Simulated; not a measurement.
**Angle-resolved view of the (001) face of hcp Ti (6-atom slab)**

Aim: the bands that angle-resolved photoemission would see on the (001) face of hcp Ti (6-atom slab), and the vacuum level.

Calculated with an electronic-structure code; DFT, PBEsol, plane-wave PAW, scalar-relativistic; PAW set soft_1.

## (1) The starting structure

The cell holds 6 atoms: 6 Ti. Its edges and angles: a = 2.951 Å, b = 2.951 Å, c = 25.708 Å, α = 90.0°, β = 90.0°, γ = 60.0°. It derives from Ti. How the cell was made: stoichiometric; both faces alike; layers: 6. Regions: L1, 1 atom (1 Ti); L2, 1 atom (1 Ti); L3, 1 atom (1 Ti); mid, 1 atom (1 Ti); rest, 2 atoms (2 Ti). Vacuum lies along c.

## (2) Relaxing the atoms

The cut or typed positions aren't at rest, and spectra shift with geometry, so the relaxation comes first. 2 atoms are held to stand for the bulk.

Contents of input.yaml:

```yaml
crystal:
  lattice:
    - [2.951, 0.0, 0.0]
    - [1.4755, 2.5556409666, 0.0]
    - [0.0, 0.0, 25.7080925]
  atoms:
    - { symbol: Ti, position: [0.0, 0.0, 0.727712198] }
    - { symbol: Ti, position: [0.666666667, 0.666666667, 0.636627319] }
    - { symbol: Ti, position: [0.0, 0.0, 0.54554244] }
    - { symbol: Ti, position: [0.666666667, 0.666666667, 0.45445756] }
    - { symbol: Ti, position: [0.0, 0.0, 0.363372681] }
    - { symbol: Ti, position: [0.666666667, 0.666666667, 0.272287802] }
kpoints:
  mp_grid: { grid: [12, 12, 1] }
scf:
  occupations: { method: fermi_dirac, width: 0.05 }
  n_extra_bands: 8
hamiltonian:
  xc: pbesol
  pseudopotentials: { kind: paw, paw: { folder: soft_1 }, xc_functional: pbe }
output:
  forces: true
  write_potential: true
  volumetric_format: []
relax:
  f_tol: 0.03
  max_steps: 45
  constraints: [{ sites: [2, 3] }]
```

The run is started by

```sh
dft run input.yaml --threads 4 --pin off --max-ram 11264MiB --backend cpu --events-out ev --progress --plain --runs-dir out
```

Numbers of over 12 decimals in the logs are rounded to 6 here.

The program printed:

```text
scf.n_extra_bands = 8 over 36 filled bands (N_el = 72.0): the run solves 44 bands
Engine: dft, x86_64-unknown-linux-gnu
Pseudopotentials: kind: paw
Pseudopotential: Ti, paw, valence charge 12, recommended cutoff 420 eV (normal), soft_1/Ti.paw
Functional definition: PBEsol
  exchange = pbesol_x
  correlation = pbesol_c
Crystal: 6 atoms, lattice volume = 193.883 Å³
Basis set: ecut = 420 eV, 3733 PW (Γ), exchange–correlation on 40×40×360 points (8 copies of the dense FFT grid, shifted against one another)
Bands: 44, of which v1, the nominal top of the filled ones, is band 36 counted from 1 (35 counted from 0)
Symmetry: 12 space group operations
Space group: P-3m1 (ITA 164), of the structure as read, at distance tolerance 5.8e-5 Å
k-points: 19 of 144
Non-local potential: Ti, projectors of the file, l = 0: 3, l = 1: 2, l = 2: 3, l = 3: 1
PAW form: soft (Blöchl's): semilocal exchange-correlation on the pseudo side does not see the compensation charge
PAW frozen core: Ti, regenerated for the run's functional, and the local potential with it (the file was generated under x = pbe(κ = 0.804, μ = 0.219515), c = pbe(β = 0.066725))
PAW one-centre angular grid: Ti, 590 points (default); XC on 64 Gauss nodes
Initial density: superposition of atomic densities (neutral atoms: chi_scale 0, normalization atom)
Initial wavefunctions: pseudopotential atomic-orbital guess
Functional: x = pbesol(κ = 0.804, μ = 0.123457), c = pbesol(β = 0.046)
SCF iter   1: F=—  HF=-14845.643509 eV  |F-HF|=—  |Δ(HF+E_count)|=         —  Δρ=6.41e-2  dr2=1.30e2  ethr=3.10e-3  ⟨swp⟩=10.4  Hψ=4077  notcnv=0
preconditioner: auto → LDOS  [metal: Δε(μ)=0.057 eV  Ē_g=2.704 eV  σ=0.050 eV  W_gap=0.26  n_scr=18 (ndim 8)  ℏωp=13.1 eV  f_vac=0.382  D(μ)=8.40/eV (n_scr^D=88)  β→1.0]
SCF iter   2: F=—  HF=-14849.422340 eV  |F-HF|=—  |Δ(HF+E_count)|=    3.78e0  Δρ=1.12e-1  dr2=4.61e2  ethr=3.10e-3  ⟨swp⟩=10.4  Hψ=4717  notcnv=0  defer=6  recentre
SCF iter   3: F=—  HF=-14841.808672 eV  |F-HF|=—  |Δ(HF+E_count)|=    7.61e0  Δρ=3.23e-2  dr2=3.37e1  ethr=3.10e-3  ⟨swp⟩=9.4  Hψ=4296  notcnv=0
SCF iter   4: F=—  HF=-14841.190473 eV  |F-HF|=—  |Δ(HF+E_count)|=   6.18e-1  Δρ=9.38e-3  dr2=1.62e0  ethr=3.10e-3  ⟨swp⟩=3.7  Hψ=1554  notcnv=0  defer=1
SCF iter   5: F=—  HF=-14841.169921 eV  |F-HF|=—  |Δ(HF+E_count)|=   2.06e-2  Δρ=5.83e-3  dr2=7.73e-1  ethr=2.25e-3  ⟨swp⟩=1.8  Hψ=965  notcnv=0
SCF iter   6: F=—  HF=-14841.160922 eV  |F-HF|=—  |Δ(HF+E_count)|=   9.00e-3  Δρ=1.08e-3  dr2=8.35e-3  ethr=1.07e-3  ⟨swp⟩=2.2  Hψ=944  notcnv=0  defer=1
SCF iter   7: F=—  HF=-14841.159987 eV  |F-HF|=—  |Δ(HF+E_count)|=   9.35e-4  Δρ=3.75e-4  dr2=1.08e-3  ethr=1.16e-5  ⟨swp⟩=3.2  Hψ=1276  notcnv=0  defer=1
SCF iter   8: F=—  HF=-14841.160038 eV  |F-HF|=—  |Δ(HF+E_count)|=   5.12e-5  Δρ=1.86e-4  dr2=4.85e-4  ethr=1.50e-6  ⟨swp⟩=2.5  Hψ=1216  notcnv=0  defer=1
SCF iter   9: F=—  HF=-14841.160026 eV  |F-HF|=—  |Δ(HF+E_count)|=   1.19e-5  Δρ=7.99e-5  dr2=3.03e-5  ethr=6.74e-7  ⟨swp⟩=2.0  Hψ=925  notcnv=0  defer=1
SCF iter  10: F=-14841.160010 eV  HF=-14841.160029 eV  |F-HF|=1.88e-5  |Δ(HF+E_count)|=   3.02e-6  Δρ=3.80e-5  dr2=1.98e-5  ethr=3.12e-8  ⟨swp⟩=15.5  Hψ=8143  notcnv=0
SCF 1 converged in 10 iterations: F = -14841.160010 eV  dr2 = 1.98e-5
  greatest PAW one-centre occupation: 0.999 electrons in one spin orbital (limit 2), on the Ti atom at site 5 (counted from 0), in its partial waves of l = 0
relax step   1: F+E_penalty+E_count = -14841.16001035 eV  Δ(F+E_penalty+E_count) = +0.000e0 eV  max|allowed force component| = 8.014e-1 eV/Å  Δτ_max = 0.0000 Å  (10 SCF iters, dr2 threshold 2.25e-5 eV, accepted)
Initial density: handed on by an earlier stage of this run
Initial wavefunctions: those handed on with the density
SCF iter   1: F=—  HF=-14841.641473 eV  |F-HF|=—  |Δ(HF+E_count)|=         —  Δρ=2.03e-2  dr2=4.29e0  ethr=3.10e-3  ⟨swp⟩=7.7  Hψ=2617  notcnv=0
preconditioner: auto → LDOS  [metal: Δε(μ)=0.046 eV  Ē_g=2.312 eV  σ=0.050 eV  W_gap=0.22  n_scr=18 (ndim 8)  ℏωp=13.1 eV  f_vac=0.412  D(μ)=7.09/eV (n_scr^D=62)  β→1.0]
SCF iter   2: F=—  HF=-14841.454571 eV  |F-HF|=—  |Δ(HF+E_count)|=   1.87e-1  Δρ=1.16e-2  dr2=1.50e0  ethr=3.10e-3  ⟨swp⟩=2.6  Hψ=1389  notcnv=0  defer=1
SCF iter   3: F=—  HF=-14841.371441 eV  |F-HF|=—  |Δ(HF+E_count)|=   8.31e-2  Δρ=2.17e-3  dr2=2.66e-2  ethr=2.08e-3  ⟨swp⟩=2.2  Hψ=1269  notcnv=0
SCF iter   4: F=—  HF=-14841.367646 eV  |F-HF|=—  |Δ(HF+E_count)|=   3.79e-3  Δρ=9.69e-4  dr2=2.88e-3  ethr=3.69e-5  ⟨swp⟩=2.7  Hψ=1449  notcnv=0
SCF iter   5: F=—  HF=-14841.367886 eV  |F-HF|=—  |Δ(HF+E_count)|=   2.40e-4  Δρ=3.12e-4  dr2=4.98e-4  ethr=4.00e-6  ⟨swp⟩=2.1  Hψ=1095  notcnv=0
SCF iter   6: F=—  HF=-14841.367924 eV  |F-HF|=—  |Δ(HF+E_count)|=   3.74e-5  Δρ=1.24e-4  dr2=1.02e-4  ethr=6.91e-7  ⟨swp⟩=1.9  Hψ=965  notcnv=0
SCF iter   7: F=-14841.367924 eV  HF=-14841.367933 eV  |F-HF|=8.88e-6  |Δ(HF+E_count)|=   8.91e-6  Δρ=7.61e-5  dr2=1.68e-5  ethr=5.57e-8  ⟨swp⟩=12.1  Hψ=7179  notcnv=0
SCF 2 converged in 7 iterations: F = -14841.367924 eV  dr2 = 1.68e-5
relax step   2: F+E_penalty+E_count = -14841.36792391 eV  Δ(F+E_penalty+E_count) = -2.079e-1 eV  max|allowed force component| = 1.824e-1 eV/Å  Δτ_max = 0.1946 Å  (7 SCF iters, dr2 threshold 4.01e-5 eV, accepted)
SCF iter   1: F=—  HF=-14841.628094 eV  |F-HF|=—  |Δ(HF+E_count)|=         —  Δρ=2.40e-2  dr2=1.64e1  ethr=3.10e-3  ⟨swp⟩=6.2  Hψ=2172  notcnv=0
preconditioner: auto → LDOS  [metal: Δε(μ)=0.008 eV  Ē_g=2.348 eV  σ=0.050 eV  W_gap=0.04  n_scr=18 (ndim 8)  ℏωp=13.1 eV  f_vac=0.419  D(μ)=10.13/eV (n_scr^D=114)  β→1.0]
SCF iter   2: F=—  HF=-14841.388680 eV  |F-HF|=—  |Δ(HF+E_count)|=   2.39e-1  Δρ=7.11e-3  dr2=3.58e-1  ethr=3.10e-3  ⟨swp⟩=2.2  Hψ=1074  notcnv=0  defer=1
SCF iter   3: F=—  HF=-14841.379450 eV  |F-HF|=—  |Δ(HF+E_count)|=   9.23e-3  Δρ=2.99e-3  dr2=7.20e-2  ethr=4.97e-4  ⟨swp⟩=2.6  Hψ=1194  notcnv=0
SCF iter   4: F=—  HF=-14841.374286 eV  |F-HF|=—  |Δ(HF+E_count)|=   5.16e-3  Δρ=4.63e-4  dr2=1.03e-3  ethr=1.00e-4  ⟨swp⟩=2.1  Hψ=1172  notcnv=0
SCF iter   5: F=—  HF=-14841.374216 eV  |F-HF|=—  |Δ(HF+E_count)|=   7.00e-5  Δρ=2.26e-4  dr2=3.39e-4  ethr=1.43e-6  ⟨swp⟩=2.9  Hψ=1438  notcnv=0
SCF iter   6: F=—  HF=-14841.374197 eV  |F-HF|=—  |Δ(HF+E_count)|=   1.98e-5  Δρ=8.50e-5  dr2=4.24e-5  ethr=4.71e-7  ⟨swp⟩=2.3  Hψ=1143  notcnv=0
SCF iter   7: F=—  HF=-14841.374203 eV  |F-HF|=—  |Δ(HF+E_count)|=   6.72e-6  Δρ=6.19e-5  dr2=1.78e-5  ethr=5.89e-8  ⟨swp⟩=2.8  Hψ=1335  notcnv=0
SCF iter   8: F=-14841.374202 eV  HF=-14841.374203 eV  |F-HF|=1.04e-6  |Δ(HF+E_count)|=   7.90e-7  Δρ=1.70e-5  dr2=1.43e-6  ethr=2.89e-9  ⟨swp⟩=10.8  Hψ=6808  notcnv=0
SCF 3 converged in 8 iterations: F = -14841.374202 eV  dr2 = 1.43e-6
relax step   3: F+E_penalty+E_count = -14841.37420152 eV  Δ(F+E_penalty+E_count) = -6.278e-3 eV  max|allowed force component| = 1.481e-1 eV/Å  Δτ_max = 0.1168 Å  (8 SCF iters, dr2 threshold 2.08e-6 eV, accepted)
iter 1 solved again at ethr=2.95e-3 eV; its pass at ethr=3.10e-3 eV (dr2=2.13e0 eV) is discarded
SCF iter   1: F=—  HF=-14841.417038 eV  |F-HF|=—  |Δ(HF+E_count)|=         —  Δρ=9.07e-3  dr2=2.23e0  ethr=2.95e-3  ⟨swp⟩=1.0  Hψ=2650  notcnv=0
preconditioner: auto → LDOS  [metal: Δε(μ)=0.007 eV  Ē_g=2.287 eV  σ=0.050 eV  W_gap=0.04  n_scr=18 (ndim 8)  ℏωp=13.1 eV  f_vac=0.417  D(μ)=8.47/eV (n_scr^D=88)  β→1.0]
SCF iter   2: F=—  HF=-14841.387691 eV  |F-HF|=—  |Δ(HF+E_count)|=   2.93e-2  Δρ=4.46e-3  dr2=1.59e-1  ethr=2.95e-3  ⟨swp⟩=1.5  Hψ=857  notcnv=0
SCF iter   3: F=—  HF=-14841.382141 eV  |F-HF|=—  |Δ(HF+E_count)|=   5.55e-3  Δρ=1.57e-3  dr2=1.98e-2  ethr=2.21e-4  ⟨swp⟩=2.5  Hψ=1121  notcnv=0
SCF iter   4: F=—  HF=-14841.381236 eV  |F-HF|=—  |Δ(HF+E_count)|=   9.05e-4  Δρ=1.80e-4  dr2=1.24e-4  ethr=2.76e-5  ⟨swp⟩=2.0  Hψ=951  notcnv=0
SCF iter   5: F=—  HF=-14841.381240 eV  |F-HF|=—  |Δ(HF+E_count)|=   4.20e-6  Δρ=9.38e-5  dr2=6.32e-5  ethr=1.72e-7  ⟨swp⟩=2.9  Hψ=1359  notcnv=0
SCF iter   6: F=—  HF=-14841.381239 eV  |F-HF|=—  |Δ(HF+E_count)|=   1.23e-6  Δρ=4.48e-5  dr2=1.26e-5  ethr=8.78e-8  ⟨swp⟩=1.8  Hψ=945  notcnv=0
SCF iter   7: F=—  HF=-14841.381239 eV  |F-HF|=—  |Δ(HF+E_count)|=   5.98e-7  Δρ=1.45e-5  dr2=1.88e-6  ethr=1.75e-8  ⟨swp⟩=2.1  Hψ=978  notcnv=0
SCF iter   8: F=-14841.381239 eV  HF=-14841.381239 eV  |F-HF|=7.10e-8  |Δ(HF+E_count)|=   2.16e-7  Δρ=5.64e-6  dr2=1.25e-7  ethr=1.90e-9  ⟨swp⟩=11.8  Hψ=6093  notcnv=0
SCF 4 converged in 8 iterations: F = -14841.381239 eV  dr2 = 1.25e-7
relax step   4: F+E_penalty+E_count = -14841.38123936 eV  Δ(F+E_penalty+E_count) = -7.038e-3 eV  max|allowed force component| = 1.487e-2 eV/Å  Δτ_max = 0.0438 Å  (8 SCF iters, dr2 threshold 1.37e-6 eV, accepted)
iter 1 solved again at ethr=1.71e-10 eV; its pass at ethr=3.10e-3 eV (dr2=1.23e-7 eV) is discarded
SCF iter   1: F=—  HF=-14841.381229 eV  |F-HF|=—  |Δ(HF+E_count)|=         —  Δρ=5.65e-6  dr2=1.23e-7  ethr=1.71e-10  ⟨swp⟩=1.0  Hψ=2136  notcnv=0
preconditioner: auto → LDOS  [metal: Δε(μ)=0.022 eV  Ē_g=2.299 eV  σ=0.050 eV  W_gap=0.11  n_scr=18 (ndim 8)  ℏωp=13.1 eV  f_vac=0.417  D(μ)=8.56/eV (n_scr^D=88)  β→1.0]
SCF iter   2: F=—  HF=-14841.381239 eV  |F-HF|=—  |Δ(HF+E_count)|=   1.01e-5  Δρ=5.74e-6  dr2=1.56e-7  ethr=1.71e-10  ⟨swp⟩=2.0  Hψ=1405  notcnv=0
SCF iter   3: F=-14841.381239 eV  HF=-14841.381239 eV  |F-HF|=1.05e-9  |Δ(HF+E_count)|=   1.50e-8  Δρ=8.58e-7  dr2=4.05e-9  ethr=1.39e-10  ⟨swp⟩=8.5  Hψ=5465  notcnv=0
SCF 5 converged in 3 iterations: F = -14841.381239 eV  dr2 = 4.05e-9
relax step   5: F+E_penalty+E_count = -14841.38123945 eV  Δ(F+E_penalty+E_count) = -8.661e-8 eV  max|allowed force component| = 1.499e-2 eV/Å  Δτ_max = 0.0000 Å  (3 SCF iters, accepted)
NSCF: frozen V_eff on 19 k-points
the band table was solved once a step of the walk had ended and its energy, with any forces and stress, was formed, with the checks that follow a solve (3768 applications of the Hamiltonian). They found nothing against the state; the energy, forces and stress were not computed again (output.eigenvalues in the input reference)
WARN: The output density's exchange-correlation potential varies sharply where the density is thin. Do not read a vacuum level from v_tot or v_xc, or from such a field of the output density. On a cell that repeats whose density bears no net charge and no dipole along the vacuum's axis use v_es (v_loc + v_h of the components); under efield.dipole_correction with no amplitude use v_es + v_field, which holds any externa [...]
SCF converged after 3 iterations
Free energy (F): -14841.381239 eV
Harris-Foulkes:  -14841.381239 eV  (|F-HF|=1.05e-9)
Internal energy: -14841.309467 eV  (E = F + TS)
E sigma→0 (E₀):  -14841.345353 eV
Entropy (-TS):   -0.071772 eV (-11.962 meV/atom)
Fermi energy:    5.127404 eV
--- Per-component energies (eV) ---
  E_band       = -1528.799011
  E_kinetic    = 1686.424972
  E_local      = -65930.166437  (includes V_loc(G=0)·N_el)
  E_nonlocal   = 372.256377
  E_hartree    = 32126.295072
  E_xc         = -689.018188
  E_vxc        = -866.595762  (∫ρ·V_xc dr)
  E_paw        = -6104.426997  (= ΣΔE_a)
  E_vpaw       = -1043.300850  (= ΣTr[D̂ρ^β])
  E_aug_tail   = -0.000495  (compensation charges beyond the density's cutoff)
  E_ewald      = 23696.489921
  E_core_change = 0.836307  (= ΣΔE_core)
  E_smearing   = -0.071772  (= −TS)
  E_closure    = -0.000000  (closes the sum)
  Σ components = -14841.381239   (vs F -14841.381239, Δ=0.00e0)
--- Forces (eV/Å), atoms counted from 1 ---
  atom   1  Ti     0.00000000    -0.00000000    -0.00270449
  atom   2  Ti    -0.00000000     0.00000000     0.01498862
  atom   3  Ti     0.00000000    -0.00000000    -0.32446384
  atom   4  Ti     0.00000000     0.00000000     0.32446384
  atom   5  Ti    -0.00000000    -0.00000000    -0.01498862
  atom   6  Ti    -0.00000000     0.00000000     0.00270449
  max |Σ_I F_I| component: 3.70e-17 eV/Å
--- Band table (eV; the first three rows and the last of 19) ---
  k-point 0: bands = [... 32 lower, 5.4469, 5.6070, 5.6819, 5.6819, 5.6970, 5.6970, 5.7934, 5.7934, ... 4 higher]
  k-point 1: bands = [... 32 lower, 5.3139, 5.3508, 5.4740, 5.5947, 5.6339, 5.7704, 5.8147, 5.8510, ... 4 higher]
  k-point 2: bands = [... 32 lower, 4.8566, 4.9710, 5.1678, 5.2736, 5.3406, 5.6481, 5.8229, 5.9665, ... 4 higher]
  k-point 18: bands = [... 32 lower, 3.8798, 4.3457, 4.3457, 5.0153, 5.0153, 5.2410, 5.2410, 5.2507, ... 4 higher]
--- Relaxed structure (5 steps of the walk, 5 accepted, 0 SCFs on fresh bases) ---
  F+E_penalty+E_count = -14841.38123945 eV   max|allowed force component| = 1.499e-2 eV/Å
  atoms:
    - { symbol: Ti, position: [-1.8356384627935743e-17, -6.938893903907228e-18, 0.717489] }
    - { symbol: Ti, position: [0.666667, 0.666667, 0.635254] }
    - { symbol: Ti, position: [-6.938893903907228e-18, -6.938893903907228e-18, 0.54554244] }
    - { symbol: Ti, position: [0.666667, 0.666667, 0.454458] }
    - { symbol: Ti, position: [-5.4048011497677676e-18, -6.93889390390723e-18, 0.364746] }
    - { symbol: Ti, position: [0.666667, 0.666667, 0.282511] }
```

Elapsed: 8.7 s, on 4 threads of Intel Xeon Platinum 8488C (Sapphire Rapids), shared host; peak memory 0.67 GiB; 33 s of CPU time.

Relaxation path:

| step | energy less that of the first step (eV) | largest force component (eV/Å) |
| --- | --- | --- |
| 1 | 0.0000 | 0.8014 |
| 2 | -0.2079 | 0.1824 |
| 3 | -0.2142 | 0.1481 |
| 4 | -0.2212 | 0.0149 |
| 5 | -0.2212 | 0.0150 |

The run keeps the 12 symmetry operations that it works with, so distortions that break them were not tested.

The atoms that moved most (Å):

```csv
atom,dx,dy,dz,length
Ti6,0.000,0.000,0.263,0.263
Ti1,0.000,0.000,-0.263,0.263
Ti2,0.000,0.000,-0.035,0.035
Ti5,0.000,0.000,0.035,0.035
```

The relaxed structure:

```cif
data_structure
_symmetry_space_group_name_H-M 'P 1'
_symmetry_Int_Tables_number 1
_cell_length_a 2.9510
_cell_length_b 2.9510
_cell_length_c 25.7081
_cell_angle_alpha 90.000
_cell_angle_beta 90.000
_cell_angle_gamma 60.000
_cell_volume 193.88
loop_
_atom_site_label
_atom_site_type_symbol
_atom_site_fract_x
_atom_site_fract_y
_atom_site_fract_z
_atom_site_occupancy
Ti1 Ti 0.00000 0.00000 0.71749 1
Ti2 Ti 0.66667 0.66667 0.63525 1
Ti3 Ti 0.00000 0.00000 0.54554 1
Ti4 Ti 0.66667 0.66667 0.45446 1
Ti5 Ti 0.00000 0.00000 0.36475 1
Ti6 Ti 0.66667 0.66667 0.28251 1
```

Numbers from this step:

```yaml
free_energy: -14841.3812 eV
energy_at_zero_smearing: -14841.3454 eV
smearing_term_ts: 0.07177 eV
fermi_energy: 5.127 eV
symmetry_operations: 12
work_function_upper_face: 4.453 eV
work_function_lower_face: 4.453 eV
```

The relaxation ends 37 meV an atom lower, with a largest force component of 0.015 eV/Å on the free atoms.

## (3) Layer-resolved bands, DOS and potential

The main run: bands along the zone's path, each state's share in the top and middle regions, the DOS and the planar potential.

Contents of input.yaml:

```yaml
crystal:
  lattice:
    - [2.951, 0.0, 0.0]
    - [1.4755, 2.5556409666, 0.0]
    - [0.0, 0.0, 25.7080925]
  atoms:
    - { symbol: Ti, position: [0.0, 0.0, 0.717488914] }
    - { symbol: Ti, position: [0.6666666667, 0.6666666667, 0.6352536839] }
    - { symbol: Ti, position: [0.0, 0.0, 0.54554244] }
    - { symbol: Ti, position: [0.6666666667, 0.6666666667, 0.45445756] }
    - { symbol: Ti, position: [0.0, 0.0, 0.3647463161] }
    - { symbol: Ti, position: [0.6666666667, 0.6666666667, 0.282511086] }
kpoints:
  mp_grid: { grid: [18, 18, 1] }
scf:
  occupations: { method: fermi_dirac, width: 0.05 }
  n_extra_bands: 8
hamiltonian:
  xc: pbesol
  pseudopotentials: { kind: paw, paw: { folder: soft_1 }, xc_functional: pbe }
output:
  forces: true
  write_potential: true
  volumetric_format: []
  dos:
    projected: true
    de: 0.05
    e_range: [-30, 12]
    method: { smearing: { sigma: 0.15, scheme: gaussian } }
  eigenstates:
    kpoints:
      - [-0.33333333, 0.33333333, 0.0]
      - [-0.36666667, 0.31666667, 0.0]
      - [-0.4, 0.3, 0.0]
      - [-0.43333333, 0.28333333, 0.0]
      - [-0.46666667, 0.26666667, 0.0]
      - [0.5, 0.25, 0.0]
      # [... 40 more points ...]
      - [-0.36666667, 0.26666667, 0.0]
      - [-0.35, 0.3, 0.0]
    e_range: [-8.0, 4.0]
    unfold:
      supercell_matrix: [[1, 0, 0], [0, 1, 0], [0, 0, 1]]
      layers:
        axis: 3
        edges: [0.126918, 0.409602, 0.409702, 0.590298, 0.590398, 0.873081]
```

The program printed:

```text
[...]
Crystal: 6 atoms, lattice volume = 193.883 Å³
Basis set: ecut = 420 eV, 3733 PW (Γ), exchange–correlation on 40×40×360 points (8 copies of the dense FFT grid, shifted against one another)
Bands: 44, of which v1, the nominal top of the filled ones, is band 36 counted from 1 (35 counted from 0)
Symmetry: 12 space group operations
[...]
k-points: 37 of 324
[...]
SCF iter   1: F=—  HF=-14846.074354 eV  |F-HF|=—  |Δ(HF+E_count)|=         —  Δρ=6.37e-2  dr2=9.12e1  ethr=3.10e-3  ⟨swp⟩=10.6  Hψ=8407  notcnv=0
[...]
SCF iter  12: F=-14841.383340 eV  HF=-14841.383340 eV  |F-HF|=3.66e-8  |Δ(HF+E_count)|=   2.32e-8  Δρ=2.35e-6  dr2=4.78e-8  ethr=1.39e-10  ⟨swp⟩=22.2  Hψ=15462  notcnv=0
SCF 1 converged in 12 iterations: F = -14841.383340 eV  dr2 = 4.78e-8
[...]
NSCF: frozen V_eff on 48 k-points
[...]
SCF converged after 12 iterations
Free energy (F): -14841.383340 eV
[...]
Internal energy: -14841.314063 eV  (E = F + TS)
E sigma→0 (E₀):  -14841.348701 eV
Entropy (-TS):   -0.069277 eV (-11.546 meV/atom)
Fermi energy:    5.134252 eV
[...]
--- Forces (eV/Å), atoms counted from 1 ---
  atom   1  Ti    -0.00000000    -0.00000000    -0.00552955
  atom   2  Ti     0.00000000     0.00000000     0.01503137
  atom   3  Ti    -0.00000000    -0.00000000    -0.32825207
  atom   4  Ti    -0.00000000     0.00000000     0.32825207
  atom   5  Ti     0.00000000    -0.00000000    -0.01503137
  atom   6  Ti    -0.00000000     0.00000000     0.00552955
  max |Σ_I F_I| component: 1.85e-16 eV/Å
--- Band table (eV; the first three rows and the last of 37) ---
  k-point 0: bands = [... 32 lower, 5.4518, 5.6105, 5.6859, 5.6859, 5.6995, 5.6995, 5.7963, 5.7963, ... 4 higher]
  k-point 1: bands = [... 32 lower, 5.3936, 5.4569, 5.6015, 5.6788, 5.6872, 5.7255, 5.7538, 5.8259, ... 4 higher]
  k-point 2: bands = [... 32 lower, 5.1713, 5.3002, 5.3251, 5.5014, 5.5662, 5.8368, 5.8387, 5.8974, ... 4 higher]
  k-point 36: bands = [... 32 lower, 3.8857, 4.3475, 4.3475, 5.0199, 5.0199, 5.2450, 5.2450, 5.2543, ... 4 higher]
```

It took 8.1 s on 4 threads; peak memory 0.76 GiB; 31 s of CPU time.

This step gave:

```yaml
free_energy: -14841.3833 eV
energy_at_zero_smearing: -14841.3487 eV
smearing_term_ts: 0.06928 eV
fermi_energy: 5.134 eV
zero_of_energy: Fermi level
share_of_occupied_states_in_no_projected_shell: 0.0312 of the occupied states in the window
dos_at_the_fermi_level: 8.667 states/eV/cell
work_function_upper_face: 4.441 eV
work_function_lower_face: 4.441 eV
```

A(k,E), total over k along the path and E. Zero: Fermi level.

Values in eV⁻¹, 12 rows by 16 columns, each cell a mean:
```
 5.6  5.7  5.3  4.6  5.2 10.1 12.6 11.9  7.2  4.6  5.4  5.5  5.0  5.8  6.7  5.9
 5.5  5.7  4.0  4.3  6.2  4.3  3.0  3.4  5.6  5.4  3.6  1.4  0.8  1.5  4.1  5.2
 6.7  6.0  7.0  5.5  2.2  0.4  0.3  0.3  1.1  3.6  4.7  4.7  4.8  4.9  5.2  6.7
 7.4  6.1  3.3  2.8  1.1  0.2  0.1  0.2  0.4  2.0  3.2  3.1  2.5  3.6  6.6  7.4
 0.4  1.7  2.7  1.6  2.1  1.7  0.9  1.2  2.2  1.9  2.1  4.5  6.7  5.6  2.1  0.4
 0.1  0.2  1.5  1.5  1.3  1.6  1.9  1.7  1.5  1.3  2.2  1.9  0.6  0.4  0.2  0.1
 0.1  0.1  0.2  1.7  1.3  1.1  1.4  1.2  1.1  1.6  1.3  0.1  0.1  0.1  0.1  0.1
 0.0  0.0  0.1  0.6  1.6  1.3  1.3  1.3  1.3  1.5  0.2  0.1  0.1  0.0  0.0  0.0
 0.0  0.0  0.0  0.1  1.0  1.7  1.3  1.4  1.6  0.3  0.0  0.0  0.0  0.0  0.0  0.0
 0.0  0.0  0.0  0.0  0.1  0.9  1.4  1.3  0.3  0.0  0.0  0.0  0.0  0.0  0.0  0.0
 0.0  0.0  0.0  0.0  0.0  0.1  0.1  0.1  0.0  0.0  0.0  0.0  0.0  0.0  0.0  0.0
 0.0  0.0  0.0  0.0  0.0  0.0  0.0  0.0  0.0  0.0  0.0  0.0  0.0  0.0  0.0  0.0
```
Columns: k along the path (Å⁻¹) from 0 to 3.36; rows upwards: E (eV) from -7.7 to 0.772.

[end of part 1 of 2]

[Logs are printed without paths, hosts, clocks, repeated set-up lines and the standing remarks that a program may print on its own settings, such as how far it seeks lower states.]

[Hosts, paths, dates, database ids (printed as entryN), source tags and the programs' standing remarks are cut or masked in the printed files.]

[Maps of the electrostatic potential energy from the program leave out the sawtooth potential of an applied field or a dipole correction, so their vacuum need not be flat; work functions include it.]
